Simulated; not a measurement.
**Phonon-limited resistivity of TiZnNi in the AlB2 type**

How good a conductor is TiZnNi in the AlB2 type when only phonons scatter, and how much computing does the answer need?

Calculated with an electronic-structure code; DFT PBE, scalar-relativistic, plane waves, PAW; PAW set soft_1.

This is a report of a sequence of runs, with most program output left out.

The structure was built from a prototype and need not be the compound's stable phase.

### 1. The starting structure

The structure is hexagonal, space group P-6m2 (No. 187). The conventional cell has a = 3.635 Å, b = 3.635 Å, c = 3.817 Å, α = 90.00°, β = 90.00°, γ = 120.00°. Nearest to Ti lie 6 Ni at 2.84 Å and 6 Zn at 2.84 Å. Zn has 3 Ni at 2.10 Å and 6 Ti at 2.84 Å nearest. Ni has 3 Zn at 2.10 Å and 6 Ti at 2.84 Å nearest. Farther neighbours are not listed.

### 2. Rough relaxation

Large forces or a large pressure at the start call for a first relaxation with loose thresholds.

input.yaml

```yaml
crystal:
  lattice:
    - [3.63521, 0.0, 0.0]
    - [-1.8176, 3.14818, 0.0]
    - [0.0, 0.0, 3.81697]
  atoms:
    - { symbol: Ti, position: [0.0, 0.0, 0.0] }
    - { symbol: Zn, position: [0.33333333, 0.66666667, 0.5] }
    - { symbol: Ni, position: [0.66666667, 0.33333333, 0.5] }
kpoints:
  mp_grid: { grid: [6, 6, 6] }
hamiltonian:
  xc: pbe
  pseudopotentials: { kind: paw, paw: { folder: soft_1 } }
scf:
  occupations: { method: gaussian, width: 0.1 }
output:
  forces: true
  stress: true
  eigenvalues: true
relax:
  adjacent_minimum: "off"
  f_tol: 0.05
  max_steps: 80
  cell: { stress_tol: 0.5 }
```

Run with:

```bash
dft run input.yaml --threads 4 --pin off --max-ram 12288MiB --backend cpu --events-out ev --progress --plain --runs-dir out
```

Wall time 24 s (4 threads of Intel Xeon at 2.60GHz (Ice Lake), shared host); peak memory 0.47 GiB; 87 s of CPU time.

This run has no spin polarisation, although Ni can carry a moment.

Step by step:

```
step  energy less that of the first step (eV)  largest force component (eV/Å)  pressure (GPa)  volume (Å³)
   1                                   0.0000                          0.0000           14.23        43.68
   2                                  -0.6285                          0.0000            5.12        44.80
   3                                  -1.0179                          0.0000            2.01        44.53
   4                                  -1.3259                          0.0000            0.90        43.71
   5                                  -1.5617                          0.0000            0.89        42.62
   6                                  -1.7479                          0.0000            0.81        41.47
   7                                  -1.8660                          0.0000            1.93        40.17
   8                                  -1.8679                          0.0000            0.09        40.07
   9                                  -1.8792                          0.0000           -1.15        40.68
  10                                  -1.8807                          0.0000           -0.01        40.35
 11*                                  -1.9257                          0.0000            1.99        40.35
  12                                  -1.9317                          0.0000            0.41        40.74
  13                                  -1.9319                          0.0000            0.02        40.84
 14*                                  -1.9322                          0.0000            0.01        40.84
```

Relaxation steps marked * repeat the geometry before them on a plane-wave basis chosen anew for their cell, so energy and pressure can jump there.

Forces are held to the 12 operations that the run works with; a distortion that breaks them can't arise in this run.

```
     cell as run  before  after   change
           a (Å)   3.635  4.223  +16.2 %
           b (Å)   3.635  4.223  +16.2 %
           c (Å)   3.817  2.644  -30.7 %
volume (Å³/atom)   14.56  13.61   -6.5 %
```

Final coordinates:

```
Ti Zn Ni
1.0
     4.22306    0.00000    0.00000
    -2.11153    3.65728    0.00000
     0.00000    0.00000    2.64436
Ti Zn Ni
1 1 1
Direct
  0.00000 0.00000 0.00000
  0.33333 0.66667 0.50000
  0.66667 0.33333 0.50000
```

Numbers from this step:

| Quantity | Value |
| --- | --- |
| pressure | 0.01248 GPa |
| volume per atom | 13.61 Å³/atom |
| metallic on mesh | yes |
| gap on the k-mesh | 0 eV |

The largest force is now zero by symmetry and the largest stress component 0.013 GPa.

### 3. Relaxing cell and atoms

The structure is brought to rest under this functional.

input.yaml, the sections that differ from step 2:

```yaml
crystal:
  lattice:
    - [4.2230569079, -3.3536e-06, 0.0]
    - [-2.1115255497, 3.6572762407, 0.0]
    - [0.0, 0.0, 2.6443602761]
  atoms:
    - { symbol: Ti, position: [0.0, 0.0, 0.0] }
    - { symbol: Zn, position: [0.3333333333, 0.6666666667, 0.5] }
    - { symbol: Ni, position: [0.6666666667, 0.3333333333, 0.5] }
kpoints:
  mp_grid: { grid: [9, 9, 12] }
relax:
  adjacent_minimum: "off"
  f_tol: 0.005
  max_steps: 80
  cell: { stress_tol: 0.05 }
# hamiltonian, scf, output: as in step 2
```

Elapsed: 13 s, on 4 threads; peak memory 0.56 GiB; 48 s of CPU time.

The steps of the relaxation:

```
step  energy less that of the first step (eV)  largest force component (eV/Å)  pressure (GPa)  volume (Å³)
   1                                   0.0000                          0.0000           -0.09        40.84
   2                                  -0.0008                          0.0000           -0.01        40.79
   3                                  -0.0011                          0.0000           -0.02        40.76
   4                                  -0.0011                          0.0000           -0.02        40.76
```

The log counts 1 steps on a newly chosen plane-wave basis, not all of them marked here; energy and pressure can jump at such steps.

| conventional cell, symmetrised | before | after | change |
| --- | --- | --- | --- |
| a (Å) | 4.223 | 4.233 | +0.2 % |
| b (Å) | 4.223 | 4.233 | +0.2 % |
| c (Å) | 2.644 | 2.626 | -0.7 % |
| volume (Å³/atom) | 13.61 | 13.59 | -0.2 % |

Final coordinates:

```xyz
3
Lattice="4.2334 0.0000 0.0000 -2.1167 3.6662 0.0000 0.0000 0.0000 2.6265" Properties=species:S:1:pos:R:3 pbc="T T T"
Ti    0.0000    0.0000    0.0000
Zn    0.0000    2.4442    1.3132
Ni    2.1167    1.2221    1.3132
```

Numbers from this step:

| Property | Result |
| --- | --- |
| pressure | -0.02320 GPa |
| volume per atom | 13.59 Å³/atom |

The largest force is now zero by symmetry and the largest stress component 0.044 GPa.

### 4. Relaxing tightly for phonons

No force is left; the cell is relaxed once more with another smearing and tight thresholds.

input.yaml, the sections that differ from step 3:

```yaml
crystal:
  lattice:
    - [4.2334071637, -3.3618e-06, 0.0]
    - [-2.1167006704, 3.6662398292, 0.0]
    - [0.0, 0.0, 2.6264532248]
  atoms:
    - { symbol: Ti, position: [0.0, 0.0, 0.0] }
    - { symbol: Zn, position: [0.3333333333, 0.6666666667, 0.5] }
    - { symbol: Ni, position: [0.6666666667, 0.3333333333, 0.5] }
scf:
  occupations: { method: methfessel_paxton, width: 0.2 }
relax:
  adjacent_minimum: "off"
  f_tol: 0.001
  max_steps: 60
  cell: { stress_tol: 0.01 }
# kpoints, hamiltonian, output: as in step 3
```

Wall time 13 s (4 threads); peak memory 0.54 GiB.

Little changed from the start: no atom moved by 0.005 Å and no cell edge by 0.1 %.

This step gave:

```
pressure        : 0.001247 GPa
volume per atom : 13.58 Å³/atom
```

The largest force is now zero by symmetry and the largest stress component 0.0038 GPa, small enough for phonons.

### 5. Lattice stability: q 2×2×2, k 4×4×6

Couplings are defined for a stable lattice alone, so phonons come first.

input.yaml

```yaml
crystal:
  lattice:
    - [4.2328715184, -3.3614e-06, 0.0]
    - [-2.1164328482, 3.6657759466, 0.0]
    - [0.0, 0.0, 2.6265053349]
  atoms:
    - { symbol: Ti, position: [0.0, 0.0, 0.0] }
    - { symbol: Zn, position: [0.3333333333, 0.6666666667, 0.5] }
    - { symbol: Ni, position: [0.6666666667, 0.3333333333, 0.5] }
kpoints:
  mp_grid: { grid: [4, 4, 6] }
hamiltonian:
  xc: pbe
  pseudopotentials: { kind: paw, paw: { folder: soft_1 } }
scf:
  occupations: { method: methfessel_paxton, width: 0.2 }
output:
  eigenvalues: true
phonons:
  method: dfpt
  qmesh: [2, 2, 2]
  temperatures: { t_max: 1000, t_step: 50 }
  qpath:
    path:
      - [[0.0, 0.0, 0.0], [0.5, 0.0, 0.0], [0.33333333, 0.33333333, 0.0], [0.0, 0.0, 0.0], [0.0, 0.0, 0.5], [0.5, 0.0, 0.5], [0.33333333, 0.33333333, 0.5], [0.0, 0.0, 0.5]]
      - [[0.5, 0.0, 0.5], [0.5, 0.0, 0.0]]
      - [[0.33333333, 0.33333333, 0.5], [0.33333333, 0.33333333, 0.0]]
    npoints: 10
```

Elapsed: 30 s, on 4 threads; peak memory 0.61 GiB; 1.8 min of CPU time.

This step gave:

```yaml
share_of_imaginary_modes_in_the_plain_interpolation_between_solved_wavevectors: 0.0152
highest_frequency_solved_or_plainly_interpolated: 308.1 cm⁻¹
```

Solved on the 2×2×2 mesh alone; all other wavevectors are interpolated. Phonon branches along the path, in cm⁻¹:

| point | branch 1 | branch 2 | branch 3 | branch 4 | branch 5 | branch 6 | branch 7 | branch 8 | branch 9 |
| --- | --- | --- | --- | --- | --- | --- | --- | --- | --- |
| Γ | 0 | 0 | 0 | 44 | 173 | 188 | 188 | 252 | 252 |
| halfway | 37 | 64 | 64 | 114 | 166 | 172 | 180 | 248 | 264 |
| M | 40 | 91 | 94 | 140 | 155 | 174 | 193 | 230 | 274 |
| halfway | 41 | 96 | 99 | 133 | 152 | 171 | 199 | 239 | 268 |
| K | 42 | 105 | 107 | 118 | 149 | 170 | 206 | 252 | 258 |
| halfway | 39 | 70 | 71 | 128 | 164 | 170 | 176 | 251 | 263 |
| Γ | 0 | 0 | 0 | 44 | 173 | 188 | 188 | 252 | 252 |
| halfway | -22 | -22 | 132 | 144 | 153 | 153 | 211 | 246 | 246 |
| A | -57 | -57 | 110 | 110 | 183 | 201 | 243 | 245 | 245 |
| halfway | -40 | 70 | 110 | 140 | 189 | 213 | 229 | 246 | 278 |
| L | -16 | 110 | 114 | 168 | 192 | 220 | 228 | 247 | 302 |
| halfway | 38 | 105 | 108 | 178 | 199 | 213 | 227 | 248 | 305 |
| H | 60 | 95 | 107 | 195 | 199 | 206 | 226 | 249 | 308 |
| halfway | -26 | 78 | 108 | 149 | 192 | 216 | 226 | 247 | 284 |
| A | -57 | -57 | 110 | 110 | 183 | 201 | 243 | 245 | 245 |
| jump to L | -16 | 110 | 114 | 168 | 192 | 220 | 228 | 247 | 302 |
| halfway | 72 | 91 | 141 | 157 | 166 | 199 | 217 | 248 | 259 |
| M | 40 | 91 | 94 | 140 | 155 | 174 | 193 | 230 | 274 |
| jump to H | 60 | 95 | 107 | 195 | 199 | 206 | 226 | 249 | 308 |
| halfway | 86 | 103 | 108 | 153 | 187 | 205 | 234 | 234 | 259 |
| K | 42 | 105 | 107 | 118 | 149 | 170 | 206 | 252 | 258 |

Lowest modes at the softest wavevector of the mesh. The modes at q = (0.000, 0.000, 0.500) (shares of kinetic energy by element, %) (negative means imaginary):

| mode | frequency (cm⁻¹) | Ti % | Zn % | Ni % |
| --- | --- | --- | --- | --- |
| 1 | -57.4 | 100 | 0 | 0 |
| 2 | -57.4 | 100 | 0 | 0 |
| 3 | 109.6 | 0 | 45 | 55 |
| 4 | 109.6 | 0 | 45 | 55 |
| 5 | 183.4 | 0 | 0 | 100 |
| 6 | 201.0 | 0 | 100 | 0 |

Displacements in mode 1 (-57.4 cm⁻¹), the largest set to 1, in the home cell:
```
Ti1 1.00 0.97 0.00
Zn2 0.00 0.00 0.00
Ni3 0.00 0.00 0.00
```

Displacements in mode 5 (183.4 cm⁻¹), the largest set to 1, in the home cell:
```
Ti1  0.00  0.00  0.00
Zn2  0.00  0.00 -0.01
Ni3  0.00  0.00  1.00
```

Among the solved wavevectors the lowest mode, translations apart, is -57.4 cm⁻¹, imaginary.

### 6. Phonons by linear response: q 3×3×3, k 6×6×9

An imaginary mode on so few k-points may come from the sampling, so the phonons are repeated with another q and k mesh.

input.yaml: that of step 5 with these lines changed.

```diff
@@ -10,3 +10,3 @@
 kpoints:
-  mp_grid: { grid: [4, 4, 6] }
+  mp_grid: { grid: [6, 6, 9] }
 hamiltonian:
@@ -20,3 +20,3 @@
   method: dfpt
-  qmesh: [2, 2, 2]
+  qmesh: [3, 3, 3]
   temperatures: { t_max: 1000, t_step: 50 }
```

Run time: 2.9 min. Hardware: 4 threads; peak memory 1.3 GiB.

This step gave:

- zero point energy: 0.09871 eV/cell
- share of imaginary modes in the plain interpolation between solved wavevectors: 0
- highest frequency, solved or plainly interpolated: 286.1 cm⁻¹
- Debye temperature (second moment): 348 K

Solved on the 3×3×3 mesh alone; all other wavevectors are interpolated. The phonon branches at the labelled points (cm⁻¹):

```csv
point,branch 1,branch 2,branch 3,branch 4,branch 5,branch 6,branch 7,branch 8,branch 9
Γ,0,0,0,66,183,225,225,256,256
halfway,38,67,69,125,174,195,200,253,269
M,29,94,102,158,164,173,198,234,277
halfway,39,98,105,144,162,172,203,243,273
K,45,102,114,127,160,169,209,254,265
halfway,41,73,74,140,172,189,193,255,268
Γ,0,0,0,66,183,225,225,256,256
halfway,73,73,133,154,212,212,214,250,250
A,106,106,181,198,199,199,243,243,256
halfway,110,135,138,186,189,227,229,245,266
L,104,113,168,187,188,212,235,248,274
halfway,115,116,171,178,204,210,235,238,281
H,119,126,161,195,200,211,231,234,286
halfway,112,129,146,179,194,224,231,242,270
A,106,106,181,198,199,199,243,243,256
jump to L,104,113,168,187,188,212,235,248,274
halfway,103,107,139,167,181,204,211,242,263
M,29,94,102,158,164,173,198,234,277
jump to H,119,126,161,195,200,211,231,234,286
halfway,119,120,121,151,190,210,215,244,262
K,45,102,114,127,160,169,209,254,265
```

Lowest modes at the softest wavevector of the mesh. Modes at q = (0.000, 0.333, 0.000), with each element's share of the kinetic energy:

```
mode  frequency (cm⁻¹)  Ti %  Zn %  Ni %
   1              34.8     4     3    93
   2              80.2    16    78     5
   3              84.7    24    45    31
   4             152.2    28    47    25
   5             169.4    80    19     1
   6             184.9    47     4    50
```

Displacements in mode 1 (34.8 cm⁻¹), the largest set to 1, in the home cell (x, y, z of the real part, then of the imaginary part):
```
Ti1  0.00  0.00  0.22  0.00  0.00  0.02
Zn2  0.00  0.00 -0.10  0.00  0.00  0.14
Ni3  0.00  0.00  1.00  0.00  0.00  0.01
```

Displacements in mode 3 (84.7 cm⁻¹), the largest set to 1, in the home cell (x, y, z of the real part, then of the imaginary part):
```
Ti1 -0.16  0.00  0.00 -0.83  0.00  0.00
Zn2  1.00  0.00  0.00  0.04  0.00  0.00
Ni3  0.85  0.00  0.00 -0.21  0.00  0.00
```

Among the solved wavevectors the lowest mode, translations apart, is 34.8 cm⁻¹, so these are real on this k mesh. This mesh lacks the wavevector at which the coarser one was unstable.

### 7. Coupling and resistivity: q 3×3×3, k 6×6×9, scattering 8×8×12

Phonons, couplings and the Boltzmann equation in one run.

input.yaml: that of step 6 with these lines changed.

```diff
@@ -28 +28,5 @@
     npoints: 10
+  electrical_resistivity:
+    mesh: [8, 8, 12]
+    temperatures: [20.0, 50.0, 77.0, 100.0, 150.0, 200.0, 300.0, 400.0, 600.0, 800.0]
+  superconductivity: { mesh: [8, 8, 12] }
```

Wall time 9.1 min (4 threads); peak memory 5.9 GiB; 35 min of CPU time.

This step gave:

* resistivity at 300 K: 35.61 μΩ cm, mean of the axes
* coupling constant λ: 0.5233
* density of states at the Fermi level: 1.058 states/eV a spin and cell
* log mean phonon energy ħω_log: 14.77 meV
* transport coupling constant λ_tr: 0.5265, 0.5265, 0.6465 (xx, yy, zz)
* Drude plasma energy: 3.908, 3.908, 5.172 eV (xx, yy, zz)
* resistivity times mean free path: 12.69, 12.69, 7.218 × 10⁻¹⁶ Ω m² (xx, yy, zz)
* second-moment phonon energy ħω₂: 18.73 meV

The Eliashberg function α²F has structure finer than the step of the table below, so its rows give means over 1 meV, whole bins alone (the curve runs from 0.146 to 37.2 meV). Peaks (meV: height): α²F 13.6: 0.500, 14.2: 0.563, 18.8: 0.217, 22.9: 0.454, 30.5: 0.187; α²F tr 13.6: 0.612, 14.2: 0.667, 18.8: 0.254, 22.9: 0.547, 30.5: 0.212.

Table of Eliashberg function α²F by phonon energy; means over each step:

```csv
phonon energy (meV),α²F,α²F tr
1,0,0
2,1.0e-4,5.2e-5
3,0.00460,0.00341
4,0.0292,0.0215
5,0.0498,0.0387
6,0.0482,0.0381
7,0.0430,0.0348
8,0.0434,0.0354
9,0.0471,0.0404
10,0.0522,0.0482
11,0.0643,0.0650
12,0.108,0.121
13,0.304,0.365
14,0.487,0.584
15,0.163,0.189
16,0.0522,0.0581
17,0.0784,0.0873
18,0.151,0.167
19,0.204,0.236
20,0.144,0.152
21,0.192,0.216
22,0.333,0.388
23,0.413,0.496
24,0.250,0.289
25,0.171,0.184
26,0.151,0.143
27,0.126,0.143
28,0.0982,0.124
29,0.114,0.126
30,0.117,0.137
31,0.128,0.136
32,0.0694,0.0773
33,0.0835,0.0935
34,0.0642,0.0618
35,0.0458,0.0504
36,0.0408,0.0488
```

The run reports squared frequencies that differ by up to 48 % between the solve mesh and the fine mesh. By its own test the run is not converged in the mesh. λ = 0.523 and 35.6 μΩ cm at 300 K. The run's own test puts 27 % between its two finest meshes on the component of the resistivity at 300 K that moves most, so it is not converged. By the run's own test λ moves by 30 % between its two finest scattering meshes. A coarser mesh gave an imaginary mode at a wavevector that this mesh lacks.

(Continued in part 2 of 2.)

[Logs are printed without paths, hosts, clocks, repeated set-up lines and the standing remarks that a program may print on its own settings, such as how far it seeks lower states.]

[Hosts, paths, dates, database ids (printed as entryN), source tags and the programs' standing remarks are cut or masked in the printed files.]
